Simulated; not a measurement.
## One crystal, many levels of theory: AlGa5Sb6 (zincblende [001] superlattice)

What gap does each level of theory give for AlGa5Sb6 (zincblende [001] superlattice), and in what time?

Calculated with an electronic-structure code; density functionals, hybrids and G0W0, plane waves, PAW.

Most raw output is cut from this account.

## 1. The structure

The cell holds 12 atoms: 5 Ga, 6 Sb and 1 Al. Cell: a = 4.291 Å, b = 4.291 Å, c = 18.115 Å, α = 90.0°, β = 90.0°, γ = 90.0°. It derives from GaSb. Regions: GaSb, 10 atoms (5 Ga and 5 Sb); AlSb, 2 atoms (1 Al and 1 Sb). The structure's axis is c.

Structure file:

```cif
data_structure
_symmetry_space_group_name_H-M 'P 1'
_symmetry_Int_Tables_number 1
_cell_length_a 4.2908
_cell_length_b 4.2910
_cell_length_c 18.1154
_cell_angle_alpha 90.000
_cell_angle_beta 90.000
_cell_angle_gamma 90.000
_cell_volume 333.54
loop_
_atom_site_label
_atom_site_type_symbol
_atom_site_fract_x
_atom_site_fract_y
_atom_site_fract_z
_atom_site_occupancy
Ga1 Ga 0.00000 0.00000 0.04278 1
Sb2 Sb 0.50000 0.00000 0.12579 1
Ga3 Ga 0.50000 0.50000 0.20880 1
Sb4 Sb 0.00000 0.50000 0.29186 1
Ga5 Ga 0.00000 0.00000 0.37491 1
Sb6 Sb 0.50000 0.00000 0.45796 1
Ga7 Ga 0.50000 0.50000 0.54102 1
Sb8 Sb 0.00000 0.50000 0.62403 1
Ga9 Ga 0.00000 0.00000 0.70703 1
Sb10 Sb 0.50000 0.00000 0.79035 1
Al11 Al 0.50000 0.50000 0.87490 1
Sb12 Sb 0.00000 0.50000 0.95947 1
```

The structure was relaxed with LDA. The runs that relaxed it are not among those shown. Spin-orbit coupling is left out unless a step names it.

The logs state that the PAW files were generated under PBE.

## 2. LDA on the 6×6×2 mesh

Levels along a band path and on the mesh show where this functional puts the band edges.

This step: DFT, LDA, plane waves, PAW; PAW set soft_1.

input.yaml

```yaml
crystal:
  lattice:
    - [4.290833383, 0.0, 0.0]
    - [0.0, 4.2910209117, 0.0]
    - [0.0, 0.0, 18.1153726145]
  atoms:
    - { symbol: Ga, position: [0.0, 0.0, 0.0427845421] }
    - { symbol: Sb, position: [0.5, 0.0, 0.1257917858] }
    - { symbol: Ga, position: [0.5, 0.5, 0.2087983461] }
    - { symbol: Sb, position: [0.0, 0.5, 0.2918598462] }
    - { symbol: Ga, position: [0.0, 0.0, 0.3749094363] }
    - { symbol: Sb, position: [0.5, 0.0, 0.4579637577] }
    - { symbol: Ga, position: [0.5, 0.5, 0.5410207173] }
    - { symbol: Sb, position: [0.0, 0.5, 0.6240313952] }
    - { symbol: Ga, position: [0.0, 0.0, 0.7070315066] }
    - { symbol: Sb, position: [0.5, 0.0, 0.7903505144] }
    - { symbol: Al, position: [0.5, 0.5, 0.8749023139] }
    - { symbol: Sb, position: [0.0, 0.5, 0.9594659207] }
kpoints:
  mp_grid: { grid: [6, 6, 2] }
  band_path:
    path:
      - [[0.0, 0.0, 0.0], [0.5, 0.0, 0.0], [0.5, 0.5, 0.0], [0.0, 0.5, 0.0], [0.0, 0.0, 0.0], [0.0, 0.0, 0.5], [0.5, 0.0, 0.5], [0.5, 0.5, 0.5], [0.0, 0.5, 0.5], [0.0, 0.0, 0.5]]
      - [[0.5, 0.0, 0.0], [0.5, 0.0, 0.5]]
      - [[0.0, 0.5, 0.0], [0.0, 0.5, 0.5]]
      - [[0.5, 0.5, 0.0], [0.5, 0.5, 0.5]]
    npoints: 10
hamiltonian:
  xc: lda
  pseudopotentials: { kind: paw, paw: { folder: soft_1 }, xc_functional: pbe }
scf:
  occupations: { method: fermi_dirac, width: 0.02 }
  n_extra_bands: 8
output:
  eigenvalues: true
  write_density: true
  write_potential: true
  elf: true
  volumetric_format: npy
```

Started as:

```console
> dft run input.yaml --threads 3 --pin off --max-ram 92160MiB --backend cuda --events-out ev --progress --plain --runs-dir out --devices 1 --max-vram 13GiB
```

Run time: 29 s. Hardware: 1 × NVIDIA H100 80GB HBM3 (shared by 6 runs) with 3 threads of AMD EPYC 7R13 (Zen 3), shared host; peak memory 1.3 GiB.

Numbers from this step:

| Quantity | Value |
| --- | --- |
| filled bands | 79 |
| gap | 0.2464 eV |
| valence top at | Γ |
| conduction bottom at | Γ |
| least direct gap | 0.2464 eV |

Over mesh and path the gap is 0.246 eV, direct, at k = Γ. The program's warnings for this run: near symmetry operations not taken.

## 3. LDA+SOC on the 6×6×2 mesh

This run has two-component orbitals with spin-orbit coupling.

This step: DFT, LDA with spin-orbit coupling, plane waves, PAW; PAW set soft_1.

Changes to input.yaml since step 2:

```diff
@@ -22,18 +22,21 @@
     path:
-      - [[0.0, 0.0, 0.0], [0.5, 0.0, 0.0], [0.5, 0.5, 0.0], [0.0, 0.5, 0.0], [0.0, 0.0, 0.0], [0.0, 0.0, 0.5], [0.5, 0.0, 0.5], [0.5, 0.5, 0.5], [0.0, 0.5, 0.5], [0.0, 0.0, 0.5]]
-      - [[0.5, 0.0, 0.0], [0.5, 0.0, 0.5]]
-      - [[0.0, 0.5, 0.0], [0.0, 0.5, 0.5]]
-      - [[0.5, 0.5, 0.0], [0.5, 0.5, 0.5]]
-    npoints: 10
+      - [0.0, 0.0, 0.0]
+      - [0.5, 0.0, 0.0]
+      - [0.5, 0.5, 0.0]
+      - [0.0, 0.5, 0.0]
+      - [0.0, 0.0, 0.5]
+      - [0.5, 0.0, 0.5]
+      - [0.5, 0.5, 0.5]
+      - [0.0, 0.5, 0.5]
+    npoints: 1
 hamiltonian:
   xc: lda
-  pseudopotentials: { kind: paw, paw: { folder: soft_1 }, xc_functional: pbe }
+  pseudopotentials: { kind: paw_fr, paw: { folder: soft_1 }, xc_functional: pbe }
 scf:
   occupations: { method: fermi_dirac, width: 0.02 }
-  n_extra_bands: 8
+  n_extra_bands: 16
+magnetization:
+  noncollinear: true
+  spin_orbit: true
 output:
   eigenvalues: true
-  write_density: true
-  write_potential: true
-  elf: true
-  volumetric_format: npy
```

Wall time 21 s (1 × NVIDIA H100 80GB HBM3 (shared by 6 runs) with 3 threads); peak memory 1.3 GiB.

Numbers from this step:

```yaml
gap: 0.02780 eV
valence_top_at: Γ
conduction_bottom_at: Γ
least_direct_gap: 0.02780 eV
```

Over mesh and listed points the gap is 0.028 eV, direct, at k = Γ. A gap this narrow can be one between bands that have crossed; their order was not checked. It is no wider than five times the smearing of 0.02 eV. LDA+SOC against LDA: 0.028 − 0.246 = −0.218 eV, with the same mesh, set of files (read in its fully relativistic form for the spin-orbit run) and cutoff, and both edges at the same k points. The spin-orbit run sees mesh and listed points alone, so its gap is an upper bound: the coupling can move an edge off these points, the more so as this crystal has no centre of inversion, and the change over the zone, its sign included where it is small, is not known. The order of the bands was not checked, so with a gap cut this far they may have crossed. The program's warnings for this run: near symmetry operations not taken.

## 4. HSE06 on the 4×4×2 mesh

HSE06 mixes in a quarter of exact exchange at short range.

This step: DFT, HSE06, plane waves, PAW; PAW set soft_1.

Changes to input.yaml since step 3:

```diff
@@ -19,3 +19,3 @@
 kpoints:
-  mp_grid: { grid: [6, 6, 2] }
+  mp_grid: { grid: [4, 4, 2] }
   band_path:
@@ -32,10 +32,7 @@
 hamiltonian:
-  xc: lda
-  pseudopotentials: { kind: paw_fr, paw: { folder: soft_1 }, xc_functional: pbe }
+  xc: hse06
+  pseudopotentials: { kind: paw, paw: { folder: soft_1 } }
 scf:
-  occupations: { method: fermi_dirac, width: 0.02 }
-  n_extra_bands: 16
-magnetization:
-  noncollinear: true
-  spin_orbit: true
+  occupations: { method: fixed }
+  n_extra_bands: 8
 output:
```

It took 1.9 min on 1 × NVIDIA H100 80GB HBM3 (shared by 6 runs) with 3 threads; peak memory 2.1 GiB; 2.8 min of CPU time.

This step gave:

* gap: 1.101 eV
* valence top at: Γ
* conduction bottom at: U
* least direct gap: 1.200 eV
* exact-exchange fraction: 0.25

Over mesh and listed points the gap is 1.101 eV, from k = Γ to k = (0.500, 0.000, 0.500). The least direct gap found is 1.200 eV, at k = Γ. HSE06 against LDA: 1.101 − 0.246 = +0.855 eV. The runs also differ in mesh (6×6×2 and 4×4×2) and occupations, and the conduction bottom lies at another k point, so how much of this comes from the functional alone is not known. The program's warnings for this run: near symmetry operations not taken.

## 5. G0W0@LDA, 4×4×2 mesh, 1391 empty bands, screening to 150 eV, PAW set soft_1 files

G0W0 replaces the xc potential by a self-energy built once from the orbitals of the start. Levels are corrected in the window of bands that the input names, at points of the mesh.

This step: G0W0 on LDA, plane waves, PAW; PAW set soft_1.

Changes to input.yaml since step 4:

```diff
@@ -20,20 +20,12 @@
   mp_grid: { grid: [4, 4, 2] }
-  band_path:
-    path:
-      - [0.0, 0.0, 0.0]
-      - [0.5, 0.0, 0.0]
-      - [0.5, 0.5, 0.0]
-      - [0.0, 0.5, 0.0]
-      - [0.0, 0.0, 0.5]
-      - [0.5, 0.0, 0.5]
-      - [0.5, 0.5, 0.5]
-      - [0.0, 0.5, 0.5]
-    npoints: 1
 hamiltonian:
-  xc: hse06
-  pseudopotentials: { kind: paw, paw: { folder: soft_1 } }
+  xc: lda
+  pseudopotentials: { kind: paw, paw: { folder: soft_1 }, xc_functional: pbe }
 scf:
   occupations: { method: fixed }
-  n_extra_bands: 8
-output:
-  eigenvalues: true
+gw:
+  n_empty_bands: 1391
+  ecut_chi: 150.0
+  qp_bands: [v4, c4]
+  qp_kpoints: band_edges
+  screening: { model: contour_deformation }
```

Elapsed: 8.3 min, on 1 × NVIDIA H100 80GB HBM3 (shared by 6 runs) with 3 threads; peak memory 9.8 GiB; 14 min of CPU time.

This step gave:

```yaml
bands_summed: 1470
rpa_eps_infinity_on_this_mesh_eigenvalues: 255.0, 256.0, 262.9
plane_waves_in_the_screening_matrix: 1393
g0w0_gap_over_the_corrected_points: 0.8707 eV
k_of_the_valence_top: 0, 0, 0
k_of_the_conduction_bottom: -0.5, 0, -0.5
starting_gap_on_the_mesh: 0.2474 eV
z_at_the_valence_top: 0.7589
z_at_the_conduction_bottom: 0.7636
least_direct_g0w0_gap_over_the_corrected_points: 0.9443 eV
```

Over 12 of 18 irreducible mesh points the G0W0 gap is 0.871 eV, from k = Γ to k = (-0.500, 0.000, -0.500). The LDA gap of this run on the mesh is 0.247 eV. Other states bound it: the two that bound the G0W0 gap lie 0.361 eV apart in LDA, so state for state the correction is 0.871 − 0.361 = +0.510 eV, while gap against gap it is 0.871 − 0.247 = +0.624 eV. The program's warnings for this run: near symmetry operations not taken.

## 6. All levels together

Each gap is the least one over the points named; times are wall times on shared hosts, not benchmarks. A G0W0 time includes the run's own self-consistent start. Runs with listed points see these and the mesh alone, so an edge that moves elsewhere is missed. Rows marked * are further runs, not shown as steps, whose inputs differ from the G0W0 step on the same start in the columns given; solver thresholds can differ too. Rows marked ? have an edge level that the program doubts. Symmetry makes (0.500, 0.000, 0.500) and (-0.500, 0.000, -0.500) one point.

| level | mesh | files, cutoff | bands summed, screening | points | gap (eV) | valence top | conduction bottom | least direct gap (eV) | time |
| --- | --- | --- | --- | --- | --- | --- | --- | --- | --- |
| LDA | 6×6×2 | soft_1 PAW, 420 eV | - | mesh and path | 0.246 | Γ | Γ | 0.246 | 29 s |
| LDA+SOC | 6×6×2 | soft_1 PAW, 420 eV | - | mesh and listed points | 0.028 | Γ | Γ | 0.028 | 21 s |
| HSE06 | 4×4×2 | soft_1 PAW, 420 eV | - | mesh and listed points | 1.101 | Γ | (0.500, 0.000, 0.500) | 1.200 | 1.9 min |
| G0W0@LDA*? | 4×4×2 | soft_1 PAW, 420 eV | 430, 60 eV | 13 of 18 irreducible mesh points | 0.817 | Γ | (-0.500, 0.000, -0.500) | 1.014 | 83 s |
| G0W0@LDA | 4×4×2 | soft_1 PAW, 420 eV | 1470, 150 eV | 12 of 18 irreducible mesh points | 0.871 | Γ | (-0.500, 0.000, -0.500) | 0.944 | 8.3 min |

## 7. Summary of results

```json
{
  "LDA, over mesh and path": "0.246 eV",
  "LDA+SOC, over mesh and listed points": "0.028 eV",
  "HSE06, over mesh and listed points": "1.101 eV",
  "G0W0@LDA (1470 bands, 4×4×2), over 12 of 18 irreducible mesh points": "0.871 eV",
  "known limits": "finite bands, screening cutoff and k mesh; no spin-orbit coupling in G0W0; d shells not analysed; large ε∞ on the G0W0 mesh"
}
```

**Reading.** The rows run from 0.028 eV (LDA+SOC) to 1.101 eV (HSE06). They differ in mesh, bands and screening cutoff of G0W0 and the points over which the gap was sought as well as in level, so only pairs that share these are like for like. LDA+SOC against LDA: 0.028 − 0.246 = −0.218 eV, with the same mesh, set of files (read in its fully relativistic form for the spin-orbit run) and cutoff, and both edges at the same k points. The spin-orbit run sees mesh and listed points alone, so its gap is an upper bound: the coupling can move an edge off these points, the more so as this crystal has no centre of inversion, and the change over the zone, its sign included where it is small, is not known. The order of the bands was not checked, so with a gap cut this far they may have crossed. G0W0@LDA (1470 bands, 4×4×2) moves the gap of its own start on the mesh by 0.871 − 0.247 = +0.624 eV, with other states at the edges (they lie 0.361 eV apart at the start). Both edges that LDA shows over mesh and path lie at k points where levels were corrected. G0W0 has the conduction bottom at another k point than that. Levels at other points were not corrected, so a lower G0W0 gap elsewhere in the zone is not ruled out. What spin-orbit coupling does to the G0W0 levels was not computed, so no sum with the G0W0 gap is formed. For G0W0@LDA: from 430 bands and 60 eV to 1470 bands and 150 eV the gap moves by 0.871 − 0.817 = +0.054 eV; bands and screening cutoff rise together, so their parts are not told apart. Two runs can't test a law of convergence, so the limit is not known. For G0W0@LDA (1470 bands, 4×4×2): the program's warnings for this run: near symmetry operations not taken. For the further run with 430 bands on the 4×4×2 mesh, the program warns: near symmetry operations not taken. The G0W0 runs are scalar-relativistic. One-shot GW is known to converge slowly in bands for compounds with shallow d shells. The cell holds Ga; the filling of the d shell and its place against the gap were not analysed here. The largest eigenvalue of the RPA ε∞ is large: 263 in G0W0@LDA (4×4×2, 1470 bands) and 263 in G0W0@LDA (4×4×2, 430 bands). A coarse mesh can overstate it where a direct gap is narrow; the runs shown don't test that. No pair of G0W0 runs that differ in the mesh alone is shown (4×4×2 is a supercell whose nearest images lie 17 Å apart), so the error from the mesh is not known here. G0W0 is shown with one set of atomic data (soft_1 PAW), so the error from the files is not known here.

[Paths, hosts, dates, memory and timing lines, banners, echoed tables and standing remarks are left out of the program output.]

[Logs are printed without paths, hosts, clocks, repeated set-up lines and the standing remarks that a program may print on its own settings, such as how far it seeks lower states.]

[Runs of the session that timed out or met a known fault of the program may be left out.]

[Cells called generated may have been cut or substituted from an entry of the Crystallography Open Database or the Materials Project.]

[Hosts, paths, dates, database ids (printed as entryN), source tags and the programs' standing remarks are cut or masked in the printed files.]

[Where an RPA ε∞ is given, it is that of the G0W0 mesh and is not shown converged in it. Names of k-points follow the symmetry that the program found, which can be lower than the space group named. Band edges on a path are those of the sampled points; other points can move an edge, and change direct to indirect where valleys lie close.]

[Hybrid gaps are those of their k-mesh and are not shown converged in it.]
